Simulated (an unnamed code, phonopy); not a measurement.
Records of electronic-structure calculations.

**Mg2Ir (hypothetical, Fm-3m): phonons against volume**

It takes space group Fm-3m (No. 225, cubic). The conventional cell has a = 6.216 Å, b = 6.216 Å, c = 6.216 Å, α = 90.00°, β = 90.00°, γ = 90.00°. Nearest to Mg lie 4 Ir at 2.69 Å. Nearest to Ir lie 8 Mg at 2.69 Å. Farther neighbours are not listed.

| Item | Value |
| --- | --- |
| method | DFT PBE, scalar-relativistic, plane waves, PAW (and 1 further level or step) |
| program | unnamed code and phonopy 4.10.0 |
| settings of one run | cutoff 420 eV, 12×12×12 k-mesh, Methfessel-Paxton occupations, smearing width 0.15 eV, 4×4×4 q-mesh |
| cost | 17 runs, 45 min in all on 4 threads of Arm Neoverse V2, shared host (the runs of this entry) |
| notes | The structure was built from a prototype and need not be the compound’s stable phase. The program’s warnings: eigensolver not converged. The fit leaves out the electrons’ free energy, which adds to C_P and to the expansion of a metal at high temperature. |
| volume expansion coefficient at 300 K | 34.31 1e-6/K |
| isothermal bulk modulus at 300 K | 70.39 GPa |
| C_P at 300 K | 23.55 J/mol-atom/K |
| Grüneisen parameter at 300 K | 1.268 |
| mean mode Grüneisen parameter at 300 K | 1.24 |

Near room temperature Mg2Ir (hypothetical) expands by 34.3 × 10⁻⁶/K in volume by PBE, with C_P = 23.6 J/(mol K) per mole of atoms and B_T = 70.4 GPa. The table stops at 950 K because beyond it the fitted volume comes within 1 % of the largest computed cell, where the fit loses its support.

[Hosts, paths, dates, database ids (printed as entryN), source tags and the programs' standing remarks are cut or masked in the printed files.]

[A step with changed settings may run another functional than the one named; its input shows which.]
